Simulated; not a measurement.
# WSSe/WSSe (bilayer of trigonal-prismatic sheets): converging the G0W0 gap

Aim: see how the G0W0 gap of WSSe/WSSe (bilayer of trigonal-prismatic sheets) on PBE moves with empty bands and screening cutoff, and what each rung costs.

Method: G0W0 on PBE, plane waves, PAW; PAW set soft_1.

### 1. Set-up

The cell holds 6 atoms: 2 W, 2 S and 2 Se. Cell: a = 3.221 Å, b = 3.221 Å, c = 42.000 Å, α = 90.0°, β = 90.0°, γ = 120.0°. Regions: layer 1 (WSSe), 3 atoms (1 W, 1 S and 1 Se); layer 2 (WSSe), 3 atoms (1 W, 1 S and 1 Se). Vacuum lies along c.

As a file:

```cif
data_structure
_symmetry_space_group_name_H-M 'P 1'
_symmetry_Int_Tables_number 1
_cell_length_a 3.2206
_cell_length_b 3.2206
_cell_length_c 42.0000
_cell_angle_alpha 90.000
_cell_angle_beta 90.000
_cell_angle_gamma 120.000
_cell_volume 377.27
loop_
_atom_site_label
_atom_site_type_symbol
_atom_site_fract_x
_atom_site_fract_y
_atom_site_fract_z
_atom_site_occupancy
W1 W 0.33333 0.66667 0.42912 1
S2 S 0.66667 0.33333 0.46578 1
Se3 Se 0.66667 0.33333 0.38823 1
W4 W 0.00000 0.00000 0.57086 1
S5 S 0.33333 0.66667 0.53423 1
Se6 Se 0.33333 0.66667 0.61177 1
```

The structure was relaxed with PBE-D3(BJ). The runs that relaxed it are not among those shown. Spin-orbit coupling is left out unless a step names it. The Coulomb interaction is cut off across the vacuum.

### 2. 224 empty bands, screening to 41 eV

Now the one-shot GW correction: screening in the RPA, then the self-energy of the levels asked for. This step takes PAW set soft_1 files.

File input.yaml:

```yaml
crystal:
  lattice:
    - [3.2206150645, 0.0, 0.0]
    - [-1.6103075322, 2.7891344616, 0.0]
    - [0.0, 0.0, 42.0]
  atoms:
    - { symbol: W, position: [0.3333333333, 0.6666666667, 0.4291221731] }
    - { symbol: S, position: [0.6666666667, 0.3333333333, 0.465782049] }
    - { symbol: Se, position: [0.6666666667, 0.3333333333, 0.3882257129] }
    - { symbol: W, position: [0.0, 0.0, 0.5708609256] }
    - { symbol: S, position: [0.3333333333, 0.6666666667, 0.534226794] }
    - { symbol: Se, position: [0.3333333333, 0.6666666667, 0.6117742871] }
  periodic: [true, true, false]
kpoints:
  mp_grid: { grid: [6, 6, 1] }
hamiltonian:
  xc: pbe
  pseudopotentials: { kind: paw, paw: { folder: soft_1 } }
scf:
  occupations: { method: fixed }
gw:
  n_empty_bands: 224
  ecut_chi: 41
  qp_bands: [v2, c2]
  qp_kpoints: band_edges
  screening: { model: contour_deformation }
```

The run is started by

```bash
dft run input.yaml --threads 4 --pin off --max-ram 17510MiB --backend cpu --events-out ev --progress --plain --runs-dir out
```

Numbers of over 12 decimals in the logs are rounded to 6 here.

The log of the run:

```text
Engine: dft, aarch64-unknown-linux-gnu
Pseudopotentials: kind: paw
Pseudopotential: W, paw, valence charge 14, recommended cutoff 420 eV (normal), soft_1/W.paw
Pseudopotential: S, paw, valence charge 6, recommended cutoff 420 eV (normal), soft_1/S.paw
Pseudopotential: Se, paw, valence charge 16, recommended cutoff 420 eV (normal), soft_1/Se.paw
Functional definition: PBE
  parameter kappa = 0.804
  parameter beta = 0.066725
  exchange = pbe_x(kappa = kappa, mu = beta*pi^2/3)
  correlation = pbe_c(beta = beta)
Crystal: 6 atoms, lattice volume = 377.275 Å³
Basis set: ecut = 420 eV, 7485 PW (Γ)
Bands: 44, of which v1, the nominal top of the filled ones, is band 36 counted from 1 (35 counted from 0)
Symmetry: 6 space group operations
Space group: P3m1 (ITA 156), of the structure as read, at distance tolerance 7.2e-5 Å
k-points: 7 of 36 (time reversal used)
Non-local potential: W, projectors of the file, l = 0: 3, l = 1: 2, l = 2: 2, l = 3: 1
Non-local potential: S, projectors of the file, l = 0: 2, l = 1: 2, l = 2: 1
Non-local potential: Se, projectors of the file, l = 0: 2, l = 1: 2, l = 2: 3, l = 3: 1
PAW form: soft (Blöchl's): semilocal exchange-correlation on the pseudo side does not see the compensation charge
PAW one-centre angular grid: W, 590 points (default); XC on 64 Gauss nodes
PAW one-centre angular grid: S, 110 points (default); XC on 64 Gauss nodes
PAW one-centre angular grid: Se, 590 points (default); XC on 64 Gauss nodes
Initial density: superposition of atomic densities (neutral atoms: chi_scale 0, normalization atom)
Initial wavefunctions: pseudopotential atomic-orbital guess
Functional: x = pbe(κ = 0.804, μ = 0.219515), c = pbe(β = 0.066725)
SCF iter   1: F=—  HF=-33518.874711 eV  |F-HF|=—  |Δ(HF+E_count)|=         —  Δρ=2.21e-2  dr2=2.99e0  ethr=3.10e-3  ⟨swp⟩=7.0  Hψ=1495  notcnv=0  defer=36
preconditioner: auto → Resta (q_TF=auto, 2.070 Å⁻¹)  ε∞=2.7  [insulator: Δε(μ)=1.211 eV  Ē_g=8.836 eV  n_scr=26 (ndim 8)  ℏωp=11.5 eV  f_vac=0.685  ε∞_Penn≈2.7  vacuum switching on, ρ_ref=5.7e-3 e/Å³]
SCF iter   2: F=—  HF=-33518.333148 eV  |F-HF|=—  |Δ(HF+E_count)|=   5.42e-1  Δρ=1.12e-2  dr2=1.57e0  ethr=3.10e-3  ⟨swp⟩=4.1  Hψ=621  notcnv=0  defer=36
SCF iter   3: F=—  HF=-33518.272123 eV  |F-HF|=—  |Δ(HF+E_count)|=   6.10e-2  Δρ=7.39e-3  dr2=1.36e0  ethr=2.18e-3  ⟨swp⟩=4.3  Hψ=605  notcnv=0  defer=41
SCF iter   4: F=—  HF=-33518.143430 eV  |F-HF|=—  |Δ(HF+E_count)|=   1.29e-1  Δρ=2.65e-3  dr2=2.93e-2  ethr=1.89e-3  ⟨swp⟩=3.3  Hψ=433  notcnv=0  defer=40
SCF iter   5: F=—  HF=-33518.156606 eV  |F-HF|=—  |Δ(HF+E_count)|=   1.32e-2  Δρ=1.84e-3  dr2=1.41e-2  ethr=4.07e-5  ⟨swp⟩=4.3  Hψ=702  notcnv=0  defer=42
SCF iter   6: F=—  HF=-33518.153783 eV  |F-HF|=—  |Δ(HF+E_count)|=   2.82e-3  Δρ=5.19e-4  dr2=1.37e-3  ethr=1.96e-5  ⟨swp⟩=3.4  Hψ=602  notcnv=0  defer=42
SCF iter   7: F=—  HF=-33518.153991 eV  |F-HF|=—  |Δ(HF+E_count)|=   2.08e-4  Δρ=2.05e-4  dr2=2.12e-4  ethr=1.90e-6  ⟨swp⟩=3.1  Hψ=531  notcnv=0  defer=41
SCF iter   8: F=—  HF=-33518.154059 eV  |F-HF|=—  |Δ(HF+E_count)|=   6.76e-5  Δρ=1.53e-4  dr2=3.76e-4  ethr=2.95e-7  ⟨swp⟩=3.4  Hψ=655  notcnv=0  defer=42
SCF iter   9: F=—  HF=-33518.154034 eV  |F-HF|=—  |Δ(HF+E_count)|=   2.44e-5  Δρ=1.22e-4  dr2=8.03e-5  ethr=2.95e-7  ⟨swp⟩=3.0  Hψ=496  notcnv=0  defer=39
SCF iter  10: F=—  HF=-33518.154009 eV  |F-HF|=—  |Δ(HF+E_count)|=   2.49e-5  Δρ=3.21e-5  dr2=3.61e-6  ethr=1.12e-7  ⟨swp⟩=3.1  Hψ=638  notcnv=0  defer=37
SCF iter  11: F=—  HF=-33518.154008 eV  |F-HF|=—  |Δ(HF+E_count)|=   1.66e-6  Δρ=9.37e-6  dr2=5.57e-7  ethr=5.02e-9  ⟨swp⟩=3.9  Hψ=678  notcnv=0  defer=36
SCF iter  12: F=—  HF=-33518.154008 eV  |F-HF|=—  |Δ(HF+E_count)|=   7.46e-8  Δρ=4.14e-6  dr2=1.37e-7  ethr=7.74e-10  ⟨swp⟩=3.1  Hψ=591  notcnv=0  defer=36
SCF iter  13: F=-33518.154008 eV  HF=-33518.154008 eV  |F-HF|=2.43e-8  |Δ(HF+E_count)|=   2.76e-8  Δρ=1.88e-6  dr2=4.20e-8  ethr=1.39e-10  ⟨swp⟩=19.0  Hψ=1659  notcnv=0
SCF 1 converged in 13 iterations: F = -33518.154008 eV  dr2 = 4.20e-8
  greatest PAW one-centre occupation: 1.000 electrons in one spin orbital (limit 2), on the Se atom at site 2 (counted from 0), in its partial waves of l = 2
NSCF: frozen V_eff on 7 k-points
G₀W₀ screening: q 1/7
[... further progress lines ...]
SCF converged after 13 iterations
Free energy (F): -33518.154008 eV
Harris-Foulkes:  -33518.154008 eV  (|F-HF|=2.43e-8)
Internal energy: -33518.154008 eV  (E = F + TS)
E sigma→0 (E₀):  -33518.154008 eV
Fermi energy:    -4.398256 eV
--- Per-component energies (eV) ---
  E_band       = -2258.197633
  E_kinetic    = 1279.421400
  E_local      = -334162.567512  (includes V_loc(G=0)·N_el)
  E_nonlocal   = -690.136696
  E_hartree    = 166422.460177
  E_xc         = -884.953190
  E_vxc        = -811.119069  (∫ρ·V_xc dr)
  E_paw        = -22632.094490  (= ΣΔE_a)
  E_vpaw       = -718.743402  (= ΣTr[D̂ρ^β])
  E_aug_tail   = -0.000431  (compensation charges beyond the density's cutoff)
  E_ewald      = 157149.716735
  E_smearing   = -0.000000  (= −TS)
  E_closure    = 0.000000  (closes the sum)
  Σ components = -33518.154008   (vs F -33518.154008, Δ=0.00e0)
--- Band table (eV; the first three rows and the last of 7) ---
  k-point 0: bands = [... 32 lower, -6.2036, -6.2036, -5.4940, -4.3983, -2.1569, -2.1569, -2.0009, -2.0009, ... 4 higher]
  k-point 1: bands = [... 32 lower, -6.5504, -6.3702, -5.6011, -5.1424, -2.9111, -2.7056, -2.3545, -2.2668, ... 4 higher]
  k-point 2: bands = [... 32 lower, -6.3329, -6.2872, -6.2281, -6.0785, -2.8495, -2.5958, -2.5950, -2.4621, ... 4 higher]
  k-point 6: bands = [... 32 lower, -7.4866, -7.3253, -5.0769, -4.9798, -3.2629, -3.1773, -2.0622, -1.9859, ... 4 higher]
--- G₀W₀: contour deformation, 7 samples at zero and on the imaginary axis and 1 off it, 36 q-points, 224 empty bands' worth ---
  eigenvalues of the whole cell's RPA ε∞ on this k-mesh (on a slab, of 1 + 4πα/V) = 1.2512, 5.2838, 5.2838; static W/v taken at q = 0 is 0.347431
  gw.qp_kpoints: band_edges: 5 of 7 stored k-points solved, in 1 pass; an edge of the gap read off the rows below is read off those points alone
    valence top: of the k-points left out ik 3 came nearest to being solved in a further pass, in band 36 (counted from 1, as in the quasiparticle table): it holds the edge there only if its correction is more favourable than any solved in that band by at least 1.491 eV; those differ by 0.118 eV
    conduction bottom: of the k-points left out ik 2 came nearest to being solved in a further pass, in band 37 (counted from 1, as in the quasiparticle table): it holds the edge there only if its correction is more favourable than any solved in that band by at least 0.523 eV; those differ by 0.202 eV
    ik  band        ε_KS         Σx   Σc(E_QP)       V_xc       Z   E_QP_lin       E_QP  E_QP is
     0    35     -5.4940   -18.2252     1.2732   -17.0630  0.7420    -5.3833    -5.3829  root
     0    36     -4.3983   -19.1526     1.0875   -18.3351  0.7514    -4.1293    -4.1282  root
     0    37     -2.1569   -13.8582    -3.5953   -18.3354  0.7461    -1.2505    -1.2750  root
     0    38     -2.1569   -13.8582    -3.5953   -18.3354  0.7461    -1.2505    -1.2750  root
     1    35     -5.6011   -18.8038     1.4139   -17.5381  0.7412    -5.4533    -5.4529  root
     1    36     -5.1424   -19.0080     1.3950   -17.8213  0.7471    -4.9349    -4.9341  root
     1    37     -2.9111   -12.9826    -3.2887   -16.9883  0.7543    -2.1802    -2.1941  root
     1    38     -2.7056   -13.2466    -3.3731   -17.3872  0.7539    -1.9209    -1.9381  root
     4    35     -5.8013   -19.2820     1.6825   -17.7564  0.7409    -5.6449    -5.6444  root
     4    36     -5.7026   -19.3306     1.6872   -17.8030  0.7407    -5.5435    -5.5430  root
     4    37     -3.3725   -13.1061    -3.1790   -16.9645  0.7566    -2.6820    -2.6931  root
     4    38     -3.0740   -13.5550    -3.3057   -17.6110  0.7533    -2.3088    -2.3237  root
     5    35     -5.6032   -18.6068     1.3981   -17.3478  0.7460    -5.4645    -5.4642  root
     5    36     -5.4829   -18.7156     1.4045   -17.4631  0.7461    -5.3313    -5.3309  root
     5    37     -2.7859   -14.5712    -3.4844   -18.8231  0.7453    -2.0010    -2.0184  root
     5    38     -2.5911   -14.7346    -3.5295   -19.0593  0.7430    -1.7756    -1.7959  root
     6    35     -5.0769   -18.6267     0.9097   -17.9090  0.7487    -4.8856    -4.8850  root
     6    36     -4.9798   -18.6628     0.9100   -17.9511  0.7488    -4.7822    -4.7816  root
     6    37     -3.2629   -15.6391    -3.3107   -19.7969  0.7472    -2.3961    -2.4157  root
     6    38     -3.1773   -15.6251    -3.3050   -19.7789  0.7473    -2.3085    -2.3284  root
```

Elapsed: 1.9 min, on 4 threads of Arm Neoverse V1, shared host; peak memory 2.6 GiB; 7.4 min of CPU time.

Reading the cycles: dr2 is the Hartree energy of the density residual (eV), the measure of convergence; HF is the Harris–Foulkes estimate of the energy, which meets the free energy F at convergence.

This step gave:

```yaml
bands_summed: 260
plane_waves_in_the_screening_matrix: 229
q_points_in_the_mesh: 36
g0w0_gap_on_the_mesh: 1.435 eV
k_of_the_valence_top: 0, 0, 0
k_of_the_conduction_bottom: 0.1667, 0.1667, 0
starting_gap_on_the_mesh: 1.026 eV
z_at_the_valence_top: 0.7514
z_at_the_conduction_bottom: 0.7566
least_direct_g0w0_gap_on_the_computed_points: 2.366 eV
```

The gap on the mesh goes from 1.03 eV to 1.44 eV, a correction of +0.41 eV. Between the two edge states, bare exchange in place of the xc potential would open the gap by 4.68 eV, and correlation takes back 4.27 eV.

### 3. 556 empty bands, screening to 75 eV

Another rung: the empty bands reach about as high as the screening cutoff, so the two stay in balance.

input.yaml, as its differences from that of step 2:

```diff
@@ -20,5 +20,6 @@
   occupations: { method: fixed }
+  convergence: { dr2_threshold: 1.0e-10 }
 gw:
-  n_empty_bands: 224
-  ecut_chi: 41
+  n_empty_bands: 556
+  ecut_chi: 75.0
   qp_bands: [v2, c2]
```

The log of the run:

```text
[...]
Crystal: 6 atoms, lattice volume = 377.275 Å³
Basis set: ecut = 420 eV, 7485 PW (Γ)
Bands: 44, of which v1, the nominal top of the filled ones, is band 36 counted from 1 (35 counted from 0)
[... 1 set-up line as in the run before ...]
[...]
k-points: 7 of 36 (time reversal used)
[...]
SCF iter   1: F=—  HF=-33518.874711 eV  |F-HF|=—  |Δ(HF+E_count)|=         —  Δρ=2.21e-2  dr2=2.99e0  ethr=3.10e-3  ⟨swp⟩=7.0  Hψ=1495  notcnv=0  defer=36
[...]
SCF iter  17: F=-33518.154008 eV  HF=-33518.154008 eV  |F-HF|=1.75e-10  |Δ(HF+E_count)|=  2.91e-11  Δρ=4.38e-8  dr2=9.74e-12  ethr=1.00e-12  ⟨swp⟩=18.1  Hψ=1869  notcnv=0
SCF 1 converged in 17 iterations: F = -33518.154008 eV  dr2 = 9.74e-12
[...]
NSCF: frozen V_eff on 7 k-points
G₀W₀ screening: q 1/7
[... further progress lines ...]
SCF converged after 17 iterations
Free energy (F): -33518.154008 eV
[...]
Internal energy: -33518.154008 eV  (E = F + TS)
E sigma→0 (E₀):  -33518.154008 eV
Fermi energy:    -4.398136 eV
[...]
--- Band table (eV; the first three rows and the last of 7) ---
  k-point 0: bands = [... 32 lower, -6.2034, -6.2034, -5.4939, -4.3981, -2.1568, -2.1568, -2.0008, -2.0008, ... 4 higher]
  k-point 1: bands = [... 32 lower, -6.5502, -6.3700, -5.6009, -5.1423, -2.9109, -2.7054, -2.3543, -2.2666, ... 4 higher]
  k-point 2: bands = [... 32 lower, -6.3327, -6.2871, -6.2280, -6.0784, -2.8494, -2.5956, -2.5948, -2.4620, ... 4 higher]
  k-point 6: bands = [... 32 lower, -7.4865, -7.3252, -5.0767, -4.9797, -3.2627, -3.1771, -2.0620, -1.9858, ... 4 higher]
[...]
0    35     -5.4939   -18.2252     0.9930   -17.0630  0.7357    -5.6638    -5.6630  root
     0    36     -4.3981   -19.1526     0.7461   -18.3351  0.7432    -4.4697    -4.4696  root
     0    37     -2.1568   -13.8583    -3.9175   -18.3355  0.7386    -1.5885    -1.5971  root
     0    38     -2.1568   -13.8583    -3.9175   -18.3355  0.7386    -1.5885    -1.5971  root
     1    35     -5.6009   -18.8038     1.1206   -17.5381  0.7343    -5.7465    -5.7461  root
     1    36     -5.1423   -19.0081     1.0768   -17.8213  0.7395    -5.2525    -5.2522  root
     1    37     -2.9109   -12.9826    -3.5797   -16.9883  0.7479    -2.4806    -2.4849  root
     1    38     -2.7054   -13.2466    -3.6669   -17.3872  0.7477    -2.2259    -2.2317  root
[...]
6    35     -5.0767   -18.6268     0.6012   -17.9090  0.7423    -5.1936    -5.1933  root
     6    36     -4.9797   -18.6628     0.5994   -17.9511  0.7423    -5.0922    -5.0920  root
     6    37     -3.2627   -15.6392    -3.6472   -19.7969  0.7395    -2.7462    -2.7522  root
     6    38     -3.1771   -15.6251    -3.6429   -19.7789  0.7396    -2.6603    -2.6662  root
```

The job ended after 11 min (4 threads; peak memory 7 GiB; 43 min of CPU time).

Numbers from this step:

```
bands summed                                 : 592
plane waves in the screening matrix          : 539
q-points in the mesh                         : 36
G0W0 gap on the mesh                         : 1.498 eV
k of the valence top                         : 0, 0, 0
k of the conduction bottom                   : 0.1667, 0.1667, 0
starting gap on the mesh                     : 1.026 eV
Z at the valence top                         : 0.7432
Z at the conduction bottom                   : 0.7504
least direct G0W0 gap on the computed points : 2.340 eV
```

Against the run with 6×6×1 mesh, 224 empty bands, screening to 41 eV, PAW set soft_1 files, the gap moves by +0.06 eV.

### 4. Convergence and cost

Times are wall times on 4 threads of Arm Neoverse V1, shared host, good to a factor of about two.

| mesh | files | frequency | bands summed | cutoff (eV) | start (eV) | G0W0 (eV) | time | host memory (GiB) |
| --- | --- | --- | --- | --- | --- | --- | --- | --- |
| 6×6×1 | PAW set soft_1 | contour deformation | 260 | 41 | 1.026 | 1.435 | 1.9 min | 2.6 |
| 6×6×1 | PAW set soft_1 | contour deformation | 592 | 75 | 1.026 | 1.498 | 11 min | 7.0 |

The parts of the quasiparticle energy at the two band edges (eV; QP = start + Σx + Σc − Vxc):

| run | edge | start | Σx | Σc | Vxc | Z | QP |
| --- | --- | --- | --- | --- | --- | --- | --- |
| 260 bands | valence top | -4.40 | -19.15 | 1.09 | -18.34 | 0.75 | -4.13 |
| 260 bands | conduction bottom | -3.37 | -13.11 | -3.18 | -16.96 | 0.76 | -2.69 |
| 592 bands | valence top | -4.40 | -19.15 | 0.75 | -18.34 | 0.74 | -4.47 |
| 592 bands | conduction bottom | -3.37 | -13.11 | -3.46 | -16.96 | 0.75 | -2.97 |

### 5. Summary of results

- 260 bands, 41 eV: 1.435 eV
- 592 bands, 75 eV: 1.498 eV
- estimated limit in bands and cutoff: 1.55 eV
- mesh and start: 6×6×1, PBE

A line in one over the bands through the two rungs gives 1.55 eV, +0.05 eV from the top rung; with two points alone it is an unchecked estimate. The rungs stand 0.11 eV (260 bands) and 0.05 eV (592 bands) from it. From 260 to 592 bands the gap moves by +0.06 eV while the time grows 5.8-fold. Σc changes by −0.34 eV at the valence top and −0.28 eV at the conduction bottom, so the levels themselves move more than the gap between them. The mesh in the plane is coarse for a sheet; gap and any exciton binding can still move on denser ones. The many-body steps are scalar-relativistic: spin-orbit coupling is not in them.

[Paths, hosts, dates, memory and timing lines, banners, echoed tables and standing remarks are left out of the program output.]

[Logs are printed without paths, hosts, clocks, repeated set-up lines and the standing remarks that a program may print on its own settings, such as how far it seeks lower states.]

[Runs of the session that timed out or met a known fault of the program may be left out.]

[Cells called generated may have been cut or substituted from an entry of the Crystallography Open Database or the Materials Project.]

[Hosts, paths, dates, database ids (printed as entryN), source tags and the programs' standing remarks are cut or masked in the printed files.]
